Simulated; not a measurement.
**Current across vacuum gaps: Zn(0001) / 4.75 Å vacuum / Zn(0001) and others**

Wanted: the decay constant and apparent barrier from a series of gaps about Zn(0001) / 4.75 Å vacuum / Zn(0001).

Main program and level: unnamed code; plane-wave DFT, PBE, PAW files; density and current solved under bias between two reservoirs (Landauer), atoms on ideal sites; PAW set soft_1.

### Step 1. Set-up

The cell holds 20 atoms: 20 Zn. Cell: a = 2.665 Å, b = 2.665 Å, c = 63.270 Å, α = 90.0°, β = 90.0°, γ = 120.0°. It derives from Zn. Regions: left lead, 10 atoms (10 Zn); right lead, 10 atoms (10 Zn). Vacuum lies along c.

### Step 2. The sweep at 4.75 Å

The density is solved on a 8×8 mesh with one point along the slab's normal, since vacuum closes the cell; the transmission takes a finer 18×18 mesh, because tunnelling weighs small parts of the zone. The current is taken at 300 K, and the energy step of 0.036 eV resolves that Fermi function; the density is filled with the wider smearing of 0.1 eV, which the coarser mesh needs. The outer part of each lead acts as a reservoir.

File input.yaml:

```yaml
crystal:
  lattice:
    - [2.6648, 0.0, 0.0]
    - [-1.3324, 2.307784496, 0.0]
    - [0.0, 0.0, 63.2703]
  atoms:
    - { symbol: Zn, position: [0.3333333333, 0.6666666667, 0.1106364282] }
    - { symbol: Zn, position: [0.6666666667, 0.3333333333, 0.1497282295] }
    - { symbol: Zn, position: [0.3333333333, 0.6666666667, 0.1888200309] }
    - { symbol: Zn, position: [0.6666666667, 0.3333333333, 0.2279118322] }
    - { symbol: Zn, position: [0.3333333333, 0.6666666667, 0.2670036336] }
    - { symbol: Zn, position: [0.6666666667, 0.3333333333, 0.306095435] }
    - { symbol: Zn, position: [0.3333333333, 0.6666666667, 0.3451872363] }
    - { symbol: Zn, position: [0.6666666667, 0.3333333333, 0.3842790377] }
    - { symbol: Zn, position: [0.3333333333, 0.6666666667, 0.4233708391] }
    - { symbol: Zn, position: [0.6666666667, 0.3333333333, 0.4624626404] }
    - { symbol: Zn, position: [0.6666666667, 0.3333333333, 0.5375373596] }
    - { symbol: Zn, position: [0.3333333333, 0.6666666667, 0.5766291609] }
    - { symbol: Zn, position: [0.6666666667, 0.3333333333, 0.6157209623] }
    - { symbol: Zn, position: [0.3333333333, 0.6666666667, 0.6548127637] }
    - { symbol: Zn, position: [0.6666666667, 0.3333333333, 0.693904565] }
    - { symbol: Zn, position: [0.3333333333, 0.6666666667, 0.7329963664] }
    - { symbol: Zn, position: [0.6666666667, 0.3333333333, 0.7720881678] }
    - { symbol: Zn, position: [0.3333333333, 0.6666666667, 0.8111799691] }
    - { symbol: Zn, position: [0.6666666667, 0.3333333333, 0.8502717705] }
    - { symbol: Zn, position: [0.3333333333, 0.6666666667, 0.8893635718] }
kpoints:
  mp_grid: { grid: [8, 8, 1] }
hamiltonian:
  xc: pbe
  pseudopotentials: { kind: paw, paw: { folder: soft_1 } }
scf:
  occupations: { method: fermi_dirac, width: 0.1 }
  max_iter: 80
output:
  current_voltage:
    leads: [[4, 6], [14, 16]]
    bias: [0.6]
    kmesh: [18, 18]
    de: 0.036
    electrode_ends: [9, 10]
  write_potential: true
  write_density: true
  volumetric_format: npy
  elf: true
```

Started as:

```bash
$ dft run input.yaml --threads 4 --pin off --max-ram 15360MiB --backend cpu --events-out ev --progress --plain --runs-dir out
```

Numbers of over 12 decimals in the logs are rounded to 6 here.

The log of the run:

```text
Engine: dft, aarch64-unknown-linux-gnu
Pseudopotentials: kind: paw
Pseudopotential: Zn, paw, valence charge 12, recommended cutoff 420 eV (normal), soft_1/Zn.paw
Functional definition: PBE
  parameter kappa = 0.804
  parameter beta = 0.066725
  exchange = pbe_x(kappa = kappa, mu = beta*pi^2/3)
  correlation = pbe_c(beta = beta)
Crystal: 20 atoms, lattice volume = 389.099 Å³
Basis set: ecut = 420 eV, 7753 PW (Γ)
Bands: 144, of which v1, the nominal top of the filled ones, is band 120 counted from 1 (119 counted from 0)
Symmetry: 12 space group operations
Space group: P-6m2 (ITA 187), of the structure as read, at distance tolerance 7.3e-5 Å
k-points: 10 of 64 (time reversal used)
Non-local potential: Zn, projectors of the file, l = 0: 2, l = 1: 2, l = 2: 3, l = 3: 1
PAW form: soft (Blöchl's): semilocal exchange-correlation on the pseudo side does not see the compensation charge
PAW one-centre angular grid: Zn, 590 points (default); XC on 64 Gauss nodes
Initial density: superposition of atomic densities (neutral atoms: chi_scale 0, normalization atom)
Initial wavefunctions: pseudopotential atomic-orbital guess
Functional: x = pbe(κ = 0.804, μ = 0.219515), c = pbe(β = 0.066725)
SCF iter   1: F=—  HF=-66381.917618 eV  |F-HF|=—  |Δ(HF+E_count)|=         —  Δρ=4.81e-2  dr2=7.79e0  ethr=3.10e-3  ⟨swp⟩=9.7  Hψ=7629  notcnv=0  defer=48
preconditioner: auto → LDOS  [metal: Δε(μ)=0.033 eV  Ē_g=10.057 eV  σ=0.100 eV  W_gap=0.08  n_scr=50 (ndim 8)  ℏωp=29.2 eV  f_vac=0.199  D(μ)=5.72/eV (n_scr^D=32)  β→1.0]
SCF iter   2: F=—  HF=-66386.836336 eV  |F-HF|=—  |Δ(HF+E_count)|=    4.92e0  Δρ=9.19e-2  dr2=1.62e1  ethr=3.10e-3  ⟨swp⟩=2.9  Hψ=3213  notcnv=0  defer=78  recentre
SCF iter   3: F=—  HF=-66380.058849 eV  |F-HF|=—  |Δ(HF+E_count)|=    6.78e0  Δρ=1.18e-2  dr2=5.27e-1  ethr=3.10e-3  ⟨swp⟩=2.3  Hψ=3029  notcnv=0  defer=76
SCF iter   4: F=—  HF=-66379.889738 eV  |F-HF|=—  |Δ(HF+E_count)|=   1.69e-1  Δρ=2.96e-3  dr2=1.56e-2  ethr=2.19e-4  ⟨swp⟩=2.0  Hψ=2990  notcnv=0  defer=76
SCF iter   5: F=—  HF=-66379.893451 eV  |F-HF|=—  |Δ(HF+E_count)|=   3.71e-3  Δρ=1.42e-3  dr2=5.03e-3  ethr=6.51e-6  ⟨swp⟩=2.1  Hψ=2574  notcnv=0  defer=76
SCF iter   6: F=—  HF=-66379.891871 eV  |F-HF|=—  |Δ(HF+E_count)|=   1.58e-3  Δρ=1.65e-4  dr2=9.96e-5  ethr=2.10e-6  ⟨swp⟩=2.0  Hψ=2462  notcnv=0  defer=76
SCF iter   7: F=—  HF=-66379.892005 eV  |F-HF|=—  |Δ(HF+E_count)|=   1.34e-4  Δρ=4.33e-5  dr2=1.25e-5  ethr=4.15e-8  ⟨swp⟩=3.6  Hψ=3604  notcnv=0  defer=76
SCF iter   8: F=—  HF=-66379.892008 eV  |F-HF|=—  |Δ(HF+E_count)|=   3.02e-6  Δρ=1.50e-5  dr2=7.99e-7  ethr=5.21e-9  ⟨swp⟩=2.1  Hψ=2480  notcnv=0  defer=76
SCF iter   9: F=—  HF=-66379.892008 eV  |F-HF|=—  |Δ(HF+E_count)|=   4.46e-7  Δρ=1.04e-5  dr2=2.67e-7  ethr=4.17e-11  ⟨swp⟩=14.0  Hψ=7122  notcnv=0
SCF iter  10: F=-66379.892008 eV  HF=-66379.892008 eV  |F-HF|=2.14e-8  |Δ(HF+E_count)|=   6.82e-8  Δρ=2.41e-6  dr2=4.02e-8  ethr=4.17e-11  ⟨swp⟩=3.5  Hψ=3853  notcnv=0
SCF 1 converged in 10 iterations: F = -66379.892008 eV  dr2 = 4.02e-8
  greatest PAW one-centre occupation: 0.982 electrons in one spin orbital (limit 2), on the Zn atom at site 19 (counted from 0), in its partial waves of l = 2
bias +0 V, iteration  1: dr2 6.84e-2 eV, mean Fermi level 7.6128 eV
bias +0 V, iteration  2: dr2 1.04e-3 eV, mean Fermi level 7.6073 eV
bias +0 V, iteration  3: dr2 5.83e-4 eV, mean Fermi level 7.6091 eV
bias +0 V, iteration  4: dr2 8.92e-5 eV, mean Fermi level 7.6088 eV
bias +0 V, iteration  5: dr2 5.97e-6 eV, mean Fermi level 7.6085 eV
bias +0 V, iteration  6: dr2 3.39e-7 eV, mean Fermi level 7.6084 eV
bias +0 V, iteration  7: dr2 5.83e-8 eV, mean Fermi level 7.6084 eV
bias +0.6 V, iteration  1: dr2 7.82e1 eV, mean Fermi level 7.6534 eV
bias +0.6 V, iteration  2: dr2 1.47e1 eV, mean Fermi level 7.6144 eV
bias +0.6 V, iteration  3: dr2 2.94e-1 eV, mean Fermi level 7.6089 eV
bias +0.6 V, iteration  4: dr2 4.98e-4 eV, mean Fermi level 7.6088 eV
bias +0.6 V, iteration  5: dr2 5.92e-5 eV, mean Fermi level 7.6081 eV
bias +0.6 V, iteration  6: dr2 2.44e-5 eV, mean Fermi level 7.6081 eV
bias +0.6 V, iteration  7: dr2 4.55e-6 eV, mean Fermi level 7.6081 eV
bias +0.6 V, iteration  8: dr2 1.22e-6 eV, mean Fermi level 7.6082 eV
bias +0.6 V, iteration  9: dr2 9.77e-8 eV, mean Fermi level 7.6082 eV
transmission: 134 of 1332 steps passed
transmission: 270 of 1332 steps passed
[...]
transmission: 1332 of 1332 steps passed
WARN: The output density's exchange-correlation potential varies sharply where the density is thin. Do not read a vacuum level from v_tot or v_xc, or from such a field of the output density. On a cell that repeats whose density bears no net charge and no dipole along the vacuum's axis use v_es (v_loc + v_h of the components); under efield.dipole_correction with no amplitude use v_es + v_field, which holds any externa [...]
SCF converged after 10 iterations
Free energy (F): -66379.892008 eV
Harris-Foulkes:  -66379.892008 eV  (|F-HF|=2.14e-8)
Internal energy: -66379.682871 eV  (E = F + TS)
E sigma→0 (E₀):  -66379.787440 eV
Entropy (-TS):   -0.209137 eV (-10.457 meV/atom)
Fermi energy:    7.615003 eV
--- Per-component energies (eV) ---
  E_band       = 192.831353
  E_kinetic    = 2940.144110
  E_local      = -287803.083406  (includes V_loc(G=0)·N_el)
  E_nonlocal   = 16340.081646
  E_hartree    = 139038.357384
  E_xc         = -1569.535577
  E_vxc        = -1021.820821  (∫ρ·V_xc dr)
  E_paw        = -37916.835490  (= ΣΔE_a)
  E_vpaw       = -8339.243858  (= ΣTr[D̂ρ^β])
  E_aug_tail   = -0.005382  (compensation charges beyond the density's cutoff)
  E_ewald      = 102591.193844
  E_smearing   = -0.209137  (= −TS)
  E_closure    = -0.000000  (closes the sum)
  Σ components = -66379.892008   (vs F -66379.892008, Δ=0.00e0)
--- Band table (eV; the first three rows and the last of 10) ---
  k-point 0: bands = [... 116 lower, 2.6749, 2.7281, 3.7931, 3.8992, 4.6011, 4.7303, 6.0433, 6.1813, ... 20 higher]
  k-point 1: bands = [... 116 lower, 3.1282, 3.1812, 4.1831, 4.2661, 5.2262, 5.3392, 6.5045, 6.6536, ... 20 higher]
  k-point 2: bands = [... 116 lower, 4.3340, 4.3823, 5.2972, 5.3484, 6.8822, 6.9756, 7.9041, 8.0701, ... 20 higher]
  k-point 9: bands = [... 116 lower, 7.8703, 7.8842, 7.8844, 7.9027, 9.0117, 9.0268, 9.0379, 9.0534, ... 20 higher]
--- Current–voltage curve ---
  leads      : [4, 6] from 7.00 to 29.26 and [14, 16] from 34.01 to 56.27 Å, reservoirs outside 21.17 and 42.10
  electrodes : end at 29.26 and 34.01 Å
  density    : 174 bands, filled at a thermal energy of 1.000e-1 eV; current at 300 K
  bias (V)   current (A)   every other point   every other energy   edges, levels   drop (V)   electrons moved   misfit (meV)   iterations
        +0      0.0000e0            0.0000e0             0.0000e0        0.0000e0     +0.000            0.00e0           57.2   7
      +0.6     2.5301e-6           2.4671e-6            2.5301e-6      2.7412e-11     +0.581           8.50e-3           57.5   9
  At 0 V the conductance is 4.6571e-6 S, 7.5728e13 S/m².
```

It took 4 min on 4 threads of Arm Neoverse V1, shared host; peak memory 2 GiB; 14 min of CPU time.

Reading the cycles: dr2 is the Hartree energy of the density residual (eV), the measure of convergence; HF is the Harris–Foulkes estimate of the energy, which meets the free energy F at convergence.

Numbers from this step:

* free energy: -66379.8920 eV
* energy at zero smearing: -66379.7874 eV
* Fermi energy: 7.615 eV
* conductance at 0 V: 7.57e13 S/m²
* conductance at 0 V per cell: 0.06011 G₀
* current at 0.6 V: 2.53e-6 A
* voltage drop at 0.6 V: 0.5806 V
* cell area: 6.150 Å²
* I/V at the lowest positive bias, per cell: 0.05442 G₀

Cell area 6.150 Å². Current through one cell, I against bias:

```
bias (V)  current through one cell, I (μA)
   0.000                                 0
   0.600                              2.53
```

Curves for up to five of the biases; the window between the two Fermi levels is ±V/2. The transmission per spin, zone mean by energy, zero at the mean Fermi level; read off at these points:

```
energy (eV)     0 V   0.6 V
     -0.576       -  0.0413
     -0.540       -  0.0420
     -0.504       -  0.0426
     -0.468       -  0.0432
     -0.432       -  0.0435
     -0.360       -  0.0447
     -0.324       -  0.0453
     -0.288  0.0498  0.0458
     -0.252  0.0510  0.0475
     -0.216  0.0531  0.0481
     -0.180  0.0547  0.0485
     -0.144  0.0560  0.0491
     -0.108  0.0572  0.0498
     -0.072  0.0582  0.0504
     -0.036  0.0592  0.0523
      0.000  0.0600  0.0534
      0.036  0.0609  0.0552
      0.072  0.0623  0.0578
      0.108  0.0638  0.0591
      0.144  0.0652  0.0599
      0.180  0.0664  0.0607
      0.216  0.0675  0.0616
      0.252  0.0686  0.0623
      0.288  0.0698  0.0633
      0.324       -  0.0650
      0.360       -  0.0680
      0.432       -  0.0709
      0.468       -  0.0713
      0.504       -  0.0725
      0.540       -  0.0737
      0.576       -  0.0751
```

The open channels of the leads at 0 V, zone mean by energy, zero at the Fermi level:

```
energy (eV)  channels left  channels right
     -0.288          0.688           0.688
     -0.252          0.725           0.725
     -0.216          0.688           0.688
     -0.180          0.688           0.688
     -0.144          0.651           0.651
     -0.108          0.651           0.651
     -0.072          0.651           0.651
     -0.036          0.651           0.651
      0.000          0.651           0.651
      0.036          0.688           0.688
      0.072          0.688           0.688
      0.108          0.651           0.651
      0.144          0.645           0.645
      0.180          0.645           0.645
      0.216          0.645           0.645
      0.252          0.654           0.654
      0.288          0.707           0.707
```

Hartree potential energy less that at 0 V, planar mean, 0.6 V against z:

```
z (Å)  Hartree potential energy less that at 0 V, planar mean, 0.6 V (eV)
    0                                                            -0.00794
    2                                                               0.106
    4                                                               0.219
    6                                                               0.300
    8                                                               0.302
   10                                                               0.301
   12                                                               0.299
   14                                                               0.296
   16                                                               0.293
   18                                                               0.291
   20                                                               0.290
   22                                                               0.293
   24                                                               0.292
   26                                                               0.289
   28                                                               0.290
   30                                                               0.277
   32                                                             -0.0893
   34                                                              -0.279
   36                                                              -0.292
   38                                                              -0.287
   40                                                              -0.290
   42                                                              -0.291
   44                                                              -0.287
   46                                                              -0.289
   48                                                              -0.294
   50                                                              -0.295
   52                                                              -0.297
   54                                                              -0.299
   56                                                              -0.294
   58                                                              -0.277
   60                                                              -0.191
   62                                                             -0.0797
```

ELF in the ca plane at fractional y = 0.333, with atoms of Zn within 0.2 Å of it. It is the smooth field of the valence electrons, not physical close to the nuclei.

Ten even steps from '0' (0.00) to '9' (0.46), each cell a mean:
```
55555554321234555455543213445555676420000000
47888764300024578787532001346788986420000000
47999864200023589997531000346899997420000000
56777764310034577777532001345677886420000000
55444554432344554445543223445444566420000000
44433445555555443334555555554433455420000000
44333445666665443334456666654333445420000000
54433445544455544344554444554434455420000000
```
Columns run along c (16.0 Å, from fractional 0.72 to 0.97 of the cell), rows up along a (2.7 Å). Atoms in or near the plane, at fractional coordinates: Zn at (0.77, 0.67), Zn at (0.85, 0.67).

Electrostatic potential energy in the ca plane at fractional y = 0.333, with atoms of Zn within 0.2 Å of it. With pseudopotentials it is smooth inside the atoms' cores, unlike the true potential.

Values in eV, 5 rows by 16 columns, each cell a mean:
```
  8   6   7 -27 -13   8   6   7 -28 -11   8   6  10  12  12  12
  8   8   6 -41 -26   8   8   6 -43 -24   8   8  11  12  12  12
  8   5   7 -26 -12   8   5   7 -27 -11   7   5  10  12  12  12
  5  -9   8   4   6   4  -8   8   3   6   3  -8   9  11  12  12
  5  -8   8   4   6   5  -8   8   4   7   4  -7   9  11  12  12
```
Columns run along c (16.0 Å, from fractional 0.72 to 0.97 of the cell; values clipped at the 3rd and 97th percentile), rows up along a (2.7 Å). Atoms in or near the plane, at fractional coordinates: Zn at (0.77, 0.67), Zn at (0.85, 0.67).

Valence density in the ca plane at fractional y = 0.333, with atoms of Zn within 0.2 Å of it. It is the smooth field of the valence electrons, not physical close to the nuclei.

Ten steps, logarithmic in the rise over the least value, from '0' (0 e/Å³) to '9' (33 e/Å³), each cell a mean:
```
00111100134311011110012342100111100000000000
00111001268631001110013785200011000000000000
00011001379731001100014896210011000000000000
00111001257621001110013674100011000000000000
00111100123210011111001232100111100000000000
01122100011110012211001111000122100000000000
01122100011100012221000111000122100000000000
01121100111110011211001111000122100000000000
```
Columns run along c (16.0 Å, from fractional 0.72 to 0.97 of the cell), rows up along a (2.7 Å). Atoms in or near the plane, at fractional coordinates: Zn at (0.77, 0.67), Zn at (0.85, 0.67).

I/V at 0.6 V is 0.05442 G0 per cell.

By hand: at 0.6 V the transmission averages 0.0544 per spin between −V/2 and V/2, so I ≈ G0 T V = 7.748×10⁻⁵ S × 0.0544 × 0.6 V = 2.5e-6 A, against 2.5e-6 A from the program's sum.

[end of part 1 of 2]

[Logs are printed without paths, hosts, clocks, repeated set-up lines and the standing remarks that a program may print on its own settings, such as how far it seeks lower states.]

[Hosts, paths, dates, database ids (printed as entryN), source tags and the programs' standing remarks are cut or masked in the printed files.]
